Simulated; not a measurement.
# H on Mo(110): change of the work function, part 2 of 3

How does H on the hollow site change the work function of Mo(110) as the layer fills?

Plane-wave DFT, PBE, built-in PAW.

So far, work function, upper face (eV): step 2 (the clean slab) 4.60.

### 3. The covered slab, k-mesh 6×6×1, coverage 0.25 ML

System of this step: Mo16H (H/Mo(110)). The cell holds 17 atoms: 16 Mo and 1 H. Its edges and angles: a = 5.456 Å, b = 5.456 Å, c = 25.779 Å, α = 90.0°, β = 90.0°, γ = 70.5°. Vacuum lies along c.

The clean slab as it ended is repeated in the plane and the adsorbate is set on one face; the cell's size fixes the coverage, and the k-mesh shrinks with it to keep the sampling density about even. Adsorbate and upper layers relax, since the dipole depends on the height.

input.yaml

```yaml
crystal:
  lattice:
    - [4.4547727214, -3.15, 0.0]
    - [4.4547727214, 3.15, 0.0]
    - [0.0, 0.0, 25.7793793855]
  atoms:
    - { symbol: Mo, position: [0.0, 0.0, 0.34911624] }
    - { symbol: Mo, position: [0.25, 0.25, 0.4355181012] }
    - { symbol: Mo, position: [0.0, 0.0, 0.5227824114] }
    - { symbol: Mo, position: [0.25, 0.25, 0.6060331248] }
    - { symbol: Mo, position: [0.0, 0.5, 0.34911624] }
    - { symbol: Mo, position: [0.25, 0.75, 0.4355181012] }
    - { symbol: Mo, position: [0.0, 0.5, 0.5227824114] }
    - { symbol: Mo, position: [0.25, 0.75, 0.6060331248] }
    - { symbol: Mo, position: [0.5, 0.0, 0.34911624] }
    - { symbol: Mo, position: [0.75, 0.25, 0.4355181012] }
    - { symbol: Mo, position: [0.5, 0.0, 0.5227824114] }
    - { symbol: Mo, position: [0.75, 0.25, 0.6060331248] }
    - { symbol: Mo, position: [0.5, 0.5, 0.34911624] }
    - { symbol: Mo, position: [0.75, 0.75, 0.4355181012] }
    - { symbol: Mo, position: [0.5, 0.5, 0.5227824114] }
    - { symbol: Mo, position: [0.75, 0.75, 0.6060331248] }
    - { symbol: H, position: [0.42, 0.42, 0.65088376] }
kpoints:
  mp_grid: { grid: [6, 6, 1] }
hamiltonian:
  xc: pbe
scf:
  occupations: { method: fermi_dirac, width: 0.1 }
  convergence: { dr2_threshold: 1.0e-08 }
efield:
  axis: 3
  dipole_correction: true
  ramp_position: 0.97
  ramp_width: 0.06
relax:
  f_tol: 0.02
  max_steps: 60
  constraints: [{ sites: [0, 1, 4, 5, 8, 9, 12, 13] }]
output:
  dos: { projected: true, e_range: [-8, 4] }
  write_potential: true
  write_density: true
  volumetric_format: npy
  elf: true
```

Launch:

```sh
dft run input.yaml --threads 4 --pin off --max-ram 6144MiB --backend cpu --events-out ev --progress --plain --runs-dir out
```

Numbers of over 12 decimals in the logs are rounded to 6 here.

The log of the run:

```text
[...]
Crystal: 17 atoms, lattice volume = 723.500 Å³
Basis set: ecut = 420 eV, 14131 PW (Γ), exchange–correlation on 80×80×360 points (8 copies of the dense FFT grid, shifted against one another)
Bands: 135, of which v1, the nominal top of the filled ones, is band 113 counted from 1 (112 counted from 0)
Symmetry: 2 space group operations
[...]
k-points: 13 of 36 (time reversal used)
[...]
SCF iter   1: F=—  HF=-79303.243248 eV  |F-HF|=—  |Δ(HF+E_count)|=         —  Δρ=3.33e-3  dr2=2.77e-1  ethr=1.77e-3  p=0.041 e·Å  D=1.03e-2 V/Å  ΔV_dip=-0.27 eV  dr2_dipole=6.02e-2  V_vac-E_F(+/−)=4.59/4.86 eV  ⟨swp⟩=9.4  Hψ=8864  notcnv=0
[...]
SCF iter  10: F=-79303.238418 eV  HF=-79303.238418 eV  |F-HF|=8.73e-9  |Δ(HF+E_count)|=   7.57e-9  Δρ=3.70e-7  dr2=1.54e-9  ethr=4.44e-12  p=0.011 e·Å  D=2.84e-3 V/Å  ΔV_dip=-0.07 eV  dr2_dipole=7.35e-11  V_vac-E_F(+/−)=4.59/4.67 eV  ⟨swp⟩=11.0  Hψ=12611  notcnv=0
SCF 1 converged in 10 iterations: F = -79303.238418 eV  dr2 = 1.54e-9
[...]
relax step   1: F+E_penalty+E_count = -79303.23841822 eV  Δ(F+E_penalty+E_count) = +0.000e0 eV  max|allowed force component| = 3.056e-1 eV/Å  Δτ_max = 0.0000 Å  (10 SCF iters, accepted)
[...]
SCF iter   9: F=-79303.235862 eV  HF=-79303.235862 eV  |F-HF|=1.81e-8  |Δ(HF+E_count)|=   8.23e-8  Δρ=7.60e-7  dr2=6.27e-9  ethr=4.44e-12  p=0.009 e·Å  D=2.29e-3 V/Å  ΔV_dip=-0.06 eV  dr2_dipole=1.38e-11  V_vac-E_F(+/−)=4.61/4.67 eV  ⟨swp⟩=9.5  Hψ=14016  notcnv=0
SCF 2 converged in 9 iterations: F = -79303.235862 eV  dr2 = 6.27e-9
relax step   2: F+E_penalty+E_count = -79303.23586173 eV  Δ(F+E_penalty+E_count) = +2.556e-3 eV  max|allowed force component| = 3.315e-1 eV/Å  Δτ_max = 0.1174 Å  (9 SCF iters, rejected (line search))
SCF iter   1: F=—  HF=-79303.275204 eV  |F-HF|=—  |Δ(HF+E_count)|=         —  Δρ=3.10e-3  dr2=7.03e-2  ethr=2.70e-4  p=0.009 e·Å  D=2.29e-3 V/Å  ΔV_dip=-0.06 eV  dr2_dipole=7.98e-3  V_vac-E_F(+/−)=4.61/4.67 eV  ⟨swp⟩=3.5  Hψ=3239  notcnv=0
[...]
SCF iter   9: F=-79303.263984 eV  HF=-79303.263984 eV  |F-HF|=1.23e-8  |Δ(HF+E_count)|=   1.52e-8  Δρ=4.35e-7  dr2=2.22e-9  ethr=4.44e-12  p=0.011 e·Å  D=2.63e-3 V/Å  ΔV_dip=-0.07 eV  dr2_dipole=8.04e-11  V_vac-E_F(+/−)=4.60/4.67 eV  ⟨swp⟩=12.4  Hψ=13583  notcnv=0
SCF 3 converged in 9 iterations: F = -79303.263984 eV  dr2 = 2.22e-9
relax step   3: F+E_penalty+E_count = -79303.26398353 eV  Δ(F+E_penalty+E_count) = -2.557e-2 eV  max|allowed force component| = 1.019e-1 eV/Å  Δτ_max = 0.0579 Å  (9 SCF iters, accepted)
[...]
relax step   4: F+E_penalty+E_count = -79303.26537478 eV  Δ(F+E_penalty+E_count) = -1.391e-3 eV  max|allowed force component| = 3.480e-2 eV/Å  Δτ_max = 0.0235 Å  (7 SCF iters, accepted)
SCF iter   1: F=—  HF=-79303.265377 eV  |F-HF|=—  |Δ(HF+E_count)|=         —  Δρ=3.45e-4  dr2=6.20e-4  ethr=2.05e-6  p=0.011 e·Å  D=2.77e-3 V/Å  ΔV_dip=-0.07 eV  dr2_dipole=2.54e-5  V_vac-E_F(+/−)=4.60/4.67 eV  ⟨swp⟩=3.0  Hψ=3111  notcnv=0
[...]
SCF iter   7: F=-79303.265537 eV  HF=-79303.265537 eV  |F-HF|=5.70e-9  |Δ(HF+E_count)|=   2.41e-8  Δρ=4.02e-7  dr2=1.25e-9  ethr=4.44e-12  p=0.011 e·Å  D=2.87e-3 V/Å  ΔV_dip=-0.07 eV  dr2_dipole=2.91e-11  V_vac-E_F(+/−)=4.60/4.67 eV  ⟨swp⟩=10.8  Hψ=12719  notcnv=0
SCF 5 converged in 7 iterations: F = -79303.265537 eV  dr2 = 1.25e-9
relax step   5: F+E_penalty+E_count = -79303.26553736 eV  Δ(F+E_penalty+E_count) = -1.626e-4 eV  max|allowed force component| = 1.594e-2 eV/Å  Δτ_max = 0.0085 Å  (7 SCF iters, accepted)
NSCF: frozen V_eff on 13 k-points
[...]
SCF converged after 7 iterations
Free energy (F): -79303.265537 eV
[...]
Internal energy: -79302.802900 eV  (E = F + TS)
E sigma→0 (E₀):  -79303.034219 eV
Entropy (-TS):   -0.462638 eV (-27.214 meV/atom)
Fermi energy:    4.382252 eV
Dipole field:    D = 0.002875 V/Å  (p = 0.011497 e·Å, saw-weighted, corrected)
Work function:   Φ+ = 4.5953 eV   Φ− = 4.6694 eV
[...]
--- Forces (eV/Å), atoms counted from 1 ---
  atom   1  Mo     0.00200678     0.00000000     0.50270393
  atom   2  Mo     0.03049614     0.00000000    -0.51676882
  atom   3  Mo     0.00381107     0.00000000     0.00331031
  atom   4  Mo     0.00438907     0.00000000     0.00448844
  atom   5  Mo     0.00845717    -0.02015720     0.50989314
  atom   6  Mo    -0.00622052     0.02208641    -0.50324900
  atom   7  Mo     0.00156190    -0.00186549     0.00192350
  atom   8  Mo     0.00401492    -0.00217237    -0.00023215
  atom   9  Mo     0.00845717     0.02015720     0.50989314
  atom  10  Mo    -0.00622052    -0.02208641    -0.50324900
  atom  11  Mo     0.00156190     0.00186549     0.00192350
  atom  12  Mo     0.00401492     0.00217237    -0.00023215
  atom  13  Mo    -0.03056335     0.00000000     0.49456265
  atom  14  Mo    -0.00709567     0.00000000    -0.49217873
  atom  15  Mo    -0.00352874     0.00000000    -0.00992629
  atom  16  Mo    -0.01594019     0.00000000     0.00106184
  atom  17  H      0.00078079     0.00000000    -0.00392292
  max |Σ_I F_I| component: 1.71e-5 eV/Å
--- Band table (eV; the first three rows and the last of 13) ---
  k-point 0: bands = [... 109 lower, 4.9654, 5.1347, 5.3511, 5.3569, 5.3699, 5.3754, 5.4598, 5.5427, ... 18 higher]
  k-point 1: bands = [... 109 lower, 4.7842, 4.8626, 4.9974, 5.0479, 5.0709, 5.3194, 5.3931, 5.4242, ... 18 higher]
  k-point 2: bands = [... 109 lower, 3.9989, 4.0536, 4.2298, 4.3928, 4.6841, 4.8829, 4.9541, 5.1310, ... 18 higher]
  k-point 12: bands = [... 109 lower, 3.5921, 3.6462, 3.6728, 3.6763, 3.7291, 3.8414, 3.8863, 4.2363, ... 18 higher]
--- Relaxed structure (5 steps of the walk, 4 accepted, 0 SCFs on fresh bases) ---
  F+E_penalty+E_count = -79303.26553736 eV   max|allowed force component| = 1.594e-2 eV/Å
  atoms:
    - { symbol: Mo, position: [0.0, 0.0, 0.34911624] }
    - { symbol: Mo, position: [0.25, 0.25, 0.435518] }
    - { symbol: Mo, position: [0.00106439, 0.00106439, 0.522212] }
    - { symbol: Mo, position: [0.247303, 0.247303, 0.606886] }
    - { symbol: Mo, position: [2.7755575615628914e-17, 0.5, 0.34911624] }
    - { symbol: Mo, position: [0.250000, 0.75, 0.435518] }
    - { symbol: Mo, position: [0.000487583, 0.499617, 0.522891] }
    - { symbol: Mo, position: [0.252303, 0.753360, 0.607033] }
    - { symbol: Mo, position: [0.5, 2.7755575615628914e-17, 0.34911624] }
    - { symbol: Mo, position: [0.75, 0.250000, 0.435518] }
    - { symbol: Mo, position: [0.499617, 0.000487583, 0.522891] }
    - { symbol: Mo, position: [0.753360, 0.252303, 0.607033] }
    - { symbol: Mo, position: [0.5, 0.5, 0.34911624] }
    - { symbol: Mo, position: [0.75, 0.75, 0.435518] }
    - { symbol: Mo, position: [0.500082, 0.500082, 0.522846] }
    - { symbol: Mo, position: [0.753047, 0.753047, 0.605598] }
    - { symbol: H, position: [0.427747, 0.427747, 0.649226] }
```

It took 2.7 min on 4 threads of Arm Neoverse V2, shared host; peak memory 2.7 GiB; 10 min of CPU time.

The steps of the relaxation:

| step | energy less that of the first step (eV) | largest force component (eV/Å) |
| --- | --- | --- |
| 1 | 0.0000 | 0.3056 |
| 2 | 0.0026 | 0.3315 |
| 3 | -0.0256 | 0.1019 |
| 4 | -0.0270 | 0.0348 |
| 5 | -0.0271 | 0.0159 |

Relaxation step 2 was tried and not accepted.

Forces are held to the 2 operations that the run works with; a distortion that breaks them can't arise in this run.

The atoms that moved most (Å):

| atom | dx | dy | dz | length |
| --- | --- | --- | --- | --- |
| H17 | 0.069 | 0.000 | -0.043 | 0.081 |
| Mo8 | 0.025 | 0.003 | 0.026 | 0.036 |
| Mo12 | 0.025 | -0.003 | 0.026 | 0.036 |
| Mo4 | -0.024 | 0.000 | 0.022 | 0.033 |
| Mo16 | 0.027 | 0.000 | -0.011 | 0.029 |
| Mo3 | 0.009 | 0.000 | -0.015 | 0.018 |

The relaxed structure:

```xyz
17
Lattice="4.4548 -3.1500 0.0000 4.4548 3.1500 0.0000 0.0000 0.0000 25.7794" Properties=species:S:1:pos:R:3
Mo    0.0000    0.0000    9.0000
Mo    2.2274    0.0000   11.2274
Mo    0.0095    0.0000   13.4623
Mo    2.2034    0.0000   15.6451
Mo    2.2274    1.5750    9.0000
Mo    4.4548    1.5750   11.2274
Mo    2.2279    1.5723   13.4798
Mo    4.4800    1.5783   15.6489
Mo    2.2274   -1.5750    9.0000
Mo    4.4548   -1.5750   11.2274
Mo    2.2279   -1.5723   13.4798
Mo    4.4800   -1.5783   15.6489
Mo    4.4548    0.0000    9.0000
Mo    6.6822    0.0000   11.2274
Mo    4.4555    0.0000   13.4786
Mo    6.7093    0.0000   15.6119
H     3.8110    0.0000   16.7366
```

Numbers from this step:

```yaml
energy_at_zero_smearing: -79303.0342 eV
work_function_upper_face: 4.595 eV
work_function_lower_face: 4.669 eV
dipole_along_the_normal: 0.01150 e·Å
step_between_the_vacuum_levels: -0.07413 eV
```

Running mean over 2.227 Å of the planar mean; the ramp of the sawtooth is left out. Table of electron's electrostatic potential energy less the Fermi level by z:

| z (Å) | electron's electrostatic potential energy less the Fermi level (eV) |
| --- | --- |
| 3.5 | 4.67 |
| 4.0 | 4.67 |
| 4.5 | 4.67 |
| 5.0 | 4.66 |
| 5.5 | 4.63 |
| 6.0 | 4.53 |
| 6.5 | 4.21 |
| 7.0 | 3.18 |
| 7.5 | -0.149 |
| 8.0 | -5.99 |
| 8.5 | -10.8 |
| 9.0 | -12.4 |
| 9.5 | -12.6 |
| 10.0 | -12.7 |
| 10.5 | -12.8 |
| 11.0 | -12.9 |
| 11.5 | -12.9 |
| 12.0 | -12.7 |
| 12.5 | -12.7 |
| 13.0 | -12.8 |
| 13.5 | -13.0 |
| 14.0 | -13.3 |
| 14.5 | -13.5 |
| 15.0 | -13.2 |
| 15.5 | -12.8 |
| 16.0 | -11.9 |
| 16.5 | -7.95 |
| 17.0 | -1.96 |
| 17.5 | 2.28 |
| 18.0 | 3.88 |
| 18.5 | 4.40 |
| 19.0 | 4.54 |
| 19.5 | 4.58 |
| 20.0 | 4.59 |
| 20.5 | 4.59 |
| 21.0 | 4.59 |
| 21.5 | 4.60 |
| 22.0 | 4.60 |
| 22.5 | 4.60 |

The density of states has structure finer than the step of the table below, so its rows give means over 0.25 eV, whole bins alone (the curve runs from -8 to 1.41 eV). Peaks (eV: height): -3.130: 27.7, -2.950: 27.9, -2.740: 47.2, -2.440: 29.6, -2.230: 30.4, -1.590: 33.2, 1.020: 29.1.

Table of density of states by energy, zero at the Fermi level; means over each step:

energy (eV), density of states (states/eV a cell) and a bar:
```
    -7.25        0.0 
    -7.00        0.1 
    -6.75        1.0 #
    -6.50        1.1 #
    -6.25        2.0 ##
    -6.00        3.9 ####
    -5.75        3.2 ####
    -5.50        1.7 ##
    -5.25        3.0 ###
    -5.00        7.6 #########
    -4.75       14.8 #################
    -4.50       16.7 ###################
    -4.25       16.4 ###################
    -4.00       18.3 #####################
    -3.75       24.8 ############################
    -3.50       18.4 #####################
    -3.25       21.6 #########################
    -3.00       23.4 ###########################
    -2.75       26.3 ##############################
    -2.50       17.8 ####################
    -2.25       23.2 ##########################
    -2.00       18.6 #####################
    -1.75       23.9 ###########################
    -1.50       22.6 ##########################
    -1.25       19.2 ######################
    -1.00       14.5 ################
    -0.75       12.5 ##############
    -0.50       14.3 ################
    -0.25       12.2 ##############
     0.00       13.9 ################
     0.25       17.0 ###################
     0.50       20.5 #######################
     0.75       21.1 ########################
     1.00       25.3 #############################
     1.25       22.9 ##########################
```

Projected DOS per atom over height of the atomic layer and energy from the Fermi level. Layers: Mo4 Mo4 Mo4 Mo4 H from below.

Ten even steps from '0' (0.00 states/eV) to '9' (1.87 states/eV), each cell a mean:
```
78870
76670
74460
52250
62250
62260
94480
86680
76670
87660
59960
66660
67760
37830
26720
01100
00013
00014
00000
00000
00000
00000
```
Columns: height of the atomic layer (Å) from 9 to 16.7 (not evenly spaced); rows upwards: energy from the Fermi level (eV) from -7.96 to 1.34.

Electrostatic potential energy in the ca plane at fractional y = 0.000, with atoms of Mo within 0.2 Å of it. With pseudopotentials it is smooth inside the atoms' cores, unlike the true potential.

Ten even steps from '0' (-68 eV) to '9' (9 eV), each cell a mean:
```
62002799999973002699999999999999999999999999
85335899999986335899999999999999999999999999
98778999999998778999999999999999999999999999
99889999889999889999889999999999999999999999
98778999999998778999999999999999999999999999
85335899999986335799999999999999999999999999
62002699999973001689999999999999999999999999
61001699999972001589999999999999999999999999
73113799999984113799999999999999999999999999
87557899999997557899999999999999999999999999
99889999889999888999889999999999999999999999
98888999889999888999889999999999999999999999
87557899999987556899999999999999999999999999
73113799999984103799999999999999999999999999
61001699999972001589999999999999999999999999
```
Columns run along c (16.0 Å, from fractional 0.32 to 0.94 of the cell; values clipped at the 3rd and 97th percentile), rows up along a (5.5 Å). Atoms in or near the plane, at fractional coordinates: Mo at (0.35, 0.00), Mo at (0.52, 0.00), Mo at (0.35, 0.50), Mo at (0.52, 0.50).

ELF in the ca plane at fractional y = 0.000, with atoms of Mo within 0.2 Å of it. It is the smooth field of the valence electrons, not physical close to the nuclei.

Ten even steps from '0' (0.00) to '9' (0.74), each cell a mean:
```
59889445445438889535445665321000000000000000
26886354334425896345445554310000000000000000
33443454344543443354445554310000000000000000
54434554444554334554445554210000000000000000
33443454344543443354345554210000000000000000
26996355334435896344344554210000000000000000
59889445445438889535445554210000000000000000
59669545445449769635445554210000000000000000
38997345445437998435445554210000000000000000
24664354334533664344445554210000000000000000
44433554444554333554445554210000000000000000
44433454444554333564445554310000000000000000
24764354334533674355445554310000000000000000
38998345445437998445445554321000000000000000
69669545445449769645555665321000000000000000
```
Columns run along c (16.0 Å, from fractional 0.32 to 0.94 of the cell), rows up along a (5.5 Å). Atoms in or near the plane, at fractional coordinates: Mo at (0.35, 0.00), Mo at (0.52, 0.00), Mo at (0.35, 0.50), Mo at (0.52, 0.50).

Valence density in the ca plane at fractional y = 0.000, with atoms of Mo within 0.2 Å of it. It is the smooth field of the valence electrons, not physical close to the nuclei.

Ten steps, logarithmic in the rise over the least value, from '0' (0.0 e/Å³) to '9' (6.5 e/Å³), each cell a mean:
```
58998533333358998643333211000000000000000000
46886433333346887433333211000000000000000000
34554333333334554333433211000000000000000000
23443333443333443333443211000000000000000000
34554333333334554333433211000000000000000000
46886433333346887533333210000000000000000000
58998533333358999643332210000000000000000000
59999643333358999643332210000000000000000000
47997533333347998533333210000000000000000000
35665433333335675433433211000000000000000000
23443333443333444333443211000000000000000000
23444333443333444333443211000000000000000000
35775433333335775433433211000000000000000000
48998533333347998543333211000000000000000000
59999643333358999643333211000000000000000000
```
Columns run along c (16.0 Å, from fractional 0.32 to 0.94 of the cell), rows up along a (5.5 Å). Atoms in or near the plane, at fractional coordinates: Mo at (0.35, 0.00), Mo at (0.52, 0.00), Mo at (0.35, 0.50), Mo at (0.52, 0.50).

The relaxation took 5 steps and lowered the energy by 0.027 eV; the largest force on the free atoms ends at 0.016 eV/Å.

By hand: a sheet of dipoles makes a step −p/(ε₀A) in the electron's potential. With e/ε₀ = 180.95 V·Å, p = 0.01150 e·Å and A = 28.07 Å², that is −180.95 × (0.01150) / 28.07 = -0.074 eV, and the two vacuum levels of the run differ by -0.074 eV.

The covered face has 4.60 eV, -0.00 eV against the clean one; the bare back face has moved by -0.03 eV, a measure of how thin the slab is.

(Part 2 of 3 ends here.)

[Logs are printed without paths, hosts, clocks, repeated set-up lines and the standing remarks that a program may print on its own settings, such as how far it seeks lower states.]

[Hosts, paths, dates, database ids (printed as entryN), source tags and the programs' standing remarks are cut or masked in the printed files.]

[Maps of the electrostatic potential energy from the program leave out the sawtooth potential of an applied field or a dipole correction, so their vacuum need not be flat; planar profiles and work functions include it.]

[The density of states shown here was stored with 400 of the rows of the run's finer table, so its peaks can read low, often by over a quarter, or be missed, and its means over a window can be off by a tenth or more.]
